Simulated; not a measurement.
# AsPb3N (built on the sites of a database entry of Ca3SbN): following an unstable mode, part 3 of 3

Wanted: the energy along a soft mode of AsPb3N (built on the sites of a database entry of Ca3SbN) and the structure at the end.

DFT r2SCAN, scalar-relativistic, plane waves, PAW.

So far. Step 4 (The mode frozen in, largest atomic shift 0.6 Å): The run ends at a pressure of -0.02 GPa, with forces up to 1.1 eV/Å. Step 5 (Energy along the mode, all amplitudes (two of the runs …): The lowest of the steps tried is the last one, at 0.6 Å, 75.5 meV/atom below the parent; the bottom of the well need not coincide with a step.

The structure was built from a prototype and need not be the compound's stable phase.

### 7. The new phase in its own primitive cell (continued)

Step by step:

```csv
step,energy less that of the first step (eV),largest force component (eV/Å),pressure (GPa),volume (Å³)
1,0.0000,0.0163,-0.03,158.03
2,-0.0003,0.0248,0.01,157.97
3,-0.0004,0.0078,0.01,157.79
4,-0.0004,0.0042,-0.01,157.90
5,-0.0004,0.0032,0.00,157.88
6,-0.0004,0.0001,0.00,157.87
7*,-0.0004,0.0001,0.00,157.87
```

Relaxation steps marked * repeat the geometry before them on a plane-wave basis chosen anew for their cell, so energy and pressure can jump there.

Forces are held to the 8 operations that the run works with; a distortion that breaks them can't arise in this run.

```csv
"conventional cell, symmetrised",before,after,change
a (Å),4.817,4.825,+0.2 %
b (Å),4.817,4.825,+0.2 %
c (Å),6.811,6.781,-0.4 %
volume (Å³/atom),31.61,31.57,-0.1 %
```

The relaxed structure:

```cif
data_structure
_symmetry_space_group_name_H-M 'P 1'
_symmetry_Int_Tables_number 1
_cell_length_a 4.8250
_cell_length_b 4.8250
_cell_length_c 6.7813
_cell_angle_alpha 90.000
_cell_angle_beta 90.000
_cell_angle_gamma 90.000
_cell_volume 157.87
loop_
_atom_site_label
_atom_site_type_symbol
_atom_site_fract_x
_atom_site_fract_y
_atom_site_fract_z
_atom_site_occupancy
Pb1 Pb 0.00000 0.50000 0.36129 1
Pb2 Pb 0.50000 0.50000 0.00248 1
Pb3 Pb 0.50000 0.00000 0.36129 1
As4 As 0.50000 0.50000 0.60871 1
N5 N 0.00000 0.00000 0.26951 1
```

Numbers from this step:

* pressure: 2.20e-4 GPa
* volume per atom: 31.57 Å³

The largest force component left is 0.075 meV/Å and the pressure is 0.000 GPa, within the tolerances set. The cell now holds 31.57 Å³/atom.

### 8. Modes of the new phase, k-mesh 8×8×6

A relaxed structure may still be a saddle point, so its zone-centre modes are computed. No field response is asked, since the mesh shows no gap.

Input file input.yaml:

```yaml
crystal:
  lattice:
    - [4.8249667811, 0.0, 0.0]
    - [0.0, 4.8249667811, 0.0]
    - [0.0, 0.0, 6.7813245262]
  atoms:
    - { symbol: Pb, position: [0.0, 0.5, 0.3612931101] }
    - { symbol: Pb, position: [0.5, 0.5, 0.0024837508] }
    - { symbol: Pb, position: [0.5, 0.0, 0.3612931101] }
    - { symbol: As, position: [0.5, 0.5, 0.6087110602] }
    - { symbol: "N", position: [0.0, 0.0, 0.2695129597] }
kpoints:
  mp_grid: { grid: [8, 8, 6] }
hamiltonian:
  xc: r2scan
scf:
  occupations: { method: methfessel_paxton, width: 0.2 }
output:
  eigenvalues: true
phonons:
  method: dfpt
```

Run with:

```console
$ dft run input.yaml --threads 4 --pin off --max-ram 14336MiB --backend cpu --events-out ev --progress --plain --runs-dir out
```

Numbers of over 12 decimals in the logs are rounded to 6 here.

The program printed:

```text
[...]
Crystal: 5 atoms, lattice volume = 157.871 Å³
Basis set: ecut = 500 eV, 4001 PW (Γ), exchange–correlation on 180×180×250 points (125 copies of the dense FFT grid, shifted against one another)
Bands: 38, of which v1, the nominal top of the filled ones, is band 31 counted from 1 (30 counted from 0)
Symmetry: 8 space group operations
k-points: 196 of 384 (irreducible under 1 space group operation, time reversal used)
[...]
SCF iter   1: F=—  HF=-41008.333696 eV  |F-HF|=—  |Δ(HF+E_count)|=         —  Δρ=6.56e-3  dr2=7.36e-2  dr2_τ=2.22e-2  ethr=1.77e-3  ⟨swp⟩=7.1  Hψ=35379  notcnv=0
[...]
SCF iter  12: F=-41008.354952 eV  HF=-41008.354952 eV  |F-HF|=1.46e-11  |Δ(HF+E_count)|=  2.18e-11  S|Δr|=    0.00e0  Δρ=1.64e-8  dr2=3.74e-13  dr2_τ=1.73e-14  ethr=1.00e-12  ⟨swp⟩=6.0  Hψ=33513  notcnv=0
SCF 1 converged in 12 iterations: F = -41008.354952 eV  dr2 = 3.74e-13
[...]
DFPT response loops at Γ: preconditioner auto → none (partly filled bands, converged f_vac=0.176); β = 0.50; Broyden in place of MSR1
SCF converged after 12 iterations
[...]
Free energy (F): -41008.354952 eV
[...]
Internal energy: -41008.359784 eV  (E = F + TS)
E sigma→0 (E₀):  -41008.356160 eV
Entropy (-TS):   0.004831 eV (0.966 meV/atom)
Fermi energy:    6.874909 eV
[...]
--- Band table (eV; the first three rows and the last of 196) ---
  k-point 0: bands = [... 27 lower, 4.9453, 5.1880, 5.1880, 6.5262, 8.3931, 8.3931, 8.6423, 8.8587, ... 3 higher]
  k-point 1: bands = [... 27 lower, 4.8158, 5.1877, 5.1877, 6.3412, 8.0736, 8.0736, 8.5852, 8.7855, ... 3 higher]
  k-point 2: bands = [... 27 lower, 4.4078, 5.1868, 5.1868, 6.0151, 7.6403, 7.6403, 8.5974, 8.6533, ... 3 higher]
  k-point 195: bands = [... 27 lower, 4.6285, 5.0364, 6.1963, 7.1157, 7.1157, 8.8533, 8.8785, 8.8785, ... 3 higher]
[...]
k mesh reduced under 1 symmetry operation, with k and −k counted as one. Each operation leaves every solved perturbation unchanged. A smaller set is not considered because the functional reads the kinetic-energy density
  ASR residual: 8.304e-4 → 0.000e0 eV/Å²; symmetrization residual: 1.670e-5 eV/Å²
  ASR residual per site (eV/Å²): 3.96e-5 2.98e-5 3.96e-5 1.06e-4 8.30e-4
[...]
```

The job ended after 28 min (4 threads of Arm Neoverse V1, shared host; peak memory 6 GiB).

This step gave:

```yaml
sum_rule_residual_before_enforcement: 8.30e-4 eV/Å²
point_group: 4mm
highest_optical_mode_at_the_zone_centre_no_lo_to_term: 189 cm⁻¹
lowest_optical_zone_centre_mode: 20.25 cm⁻¹
```

Patterns of degenerate modes are one choice out of their space. Modes at Γ, with each element's share of the kinetic energy:

```csv
mode,frequency (cm⁻¹),symmetry,Pb %,As %,N %
1,0.0,acoustic,87,11,2
2,0.0,acoustic,87,11,2
3,0.0,acoustic,87,11,2
4,20.2,E,77,1,22
5,20.2,E,77,1,22
6,43.8,B1,100,0,0
7,58.2,E,25,0,74
8,58.2,E,25,0,74
9,79.2,E,57,41,2
10,79.2,E,57,41,2
11,86.8,A1,96,2,2
12,124.3,E,53,47,0
13,124.3,E,53,47,0
14,171.8,A1,13,85,2
15,189.0,A1,3,3,94
```

Displacements in mode 5 (20.2 cm⁻¹), the largest set to 1:
```
Pb1  0.00 -0.21  0.00
Pb2 -0.01  0.43  0.00
Pb3  0.01 -0.11  0.00
As4  0.00 -0.09  0.00
N5   0.03 -1.00  0.00
```

Displacements in mode 11 (86.8 cm⁻¹), the largest set to 1:
```
Pb1  0.00  0.00 -0.53
Pb2  0.00  0.00  1.00
Pb3  0.00  0.00 -0.53
As4  0.00  0.00  0.30
N5   0.00  0.00 -0.62
```

Before it was imposed, the acoustic sum rule was missed by 8.3e-4 eV/Å². Small misses are needed for a sound result but don't prove that mesh and cutoff are converged. The lowest optical mode is real, 20.2 cm⁻¹.

### 9. Results

| Property | Result |
| --- | --- |
| unstable mode of the parent | q = (0, 0, 0), 200i cm⁻¹ |
| depth at the lowest point sampled | 75.5 meV/atom |
| largest atomic shift at that point | 0.6 Å |
| space group reached (within 0.01 Å) | P4mm |
| energy gained over the parent (first relaxation, on the mesh of the frozen mode) | 854 meV/atom |
| volume per atom, phase reached | 31.6 Å³ |
| lowest optical zone-centre mode, phase reached | 20.2 cm⁻¹ |
| highest optical mode at the zone centre (no LO-TO term), phase reached | 189 cm⁻¹ |

What this shows: Along this mode the structure falls into P4mm, 854 meV/atom below the parent. At the parent's cell the well is 75.55 meV/atom deep on the steps tried, with its lowest point at a shift of 0.6 Å. That is the last step tried, so the steps alone don't bracket the bottom of the well. Relaxing atoms and cell changes the gain by +778.67 meV/atom against the lowest step (energies at zero smearing). Most of the total comes from this relaxation. The new phase has no imaginary mode at the zone centre of its cell; other wavevectors were not checked. Of the 2 patterns followed to their end from this parent, this one ends 47.1 meV/atom above the lowest, R3m. Each path keeps the symmetry of its pattern, so a lower phase may lie along a pattern not tried. With no gap, or one that is small against the smearing, the frequencies hang on the k mesh and the smearing, most of all near Kohn anomalies. Spin-orbit coupling is left out, which can matter for the heavy elements here. The starting cell was built on a prototype and not taken from a measurement, so the phase need not exist.

[Logs are printed without paths, hosts, clocks, repeated set-up lines and the standing remarks that a program may print on its own settings, such as how far it seeks lower states.]

[Hosts, paths, dates, database ids (printed as entryN), source tags and the programs' standing remarks are cut or masked in the printed files.]
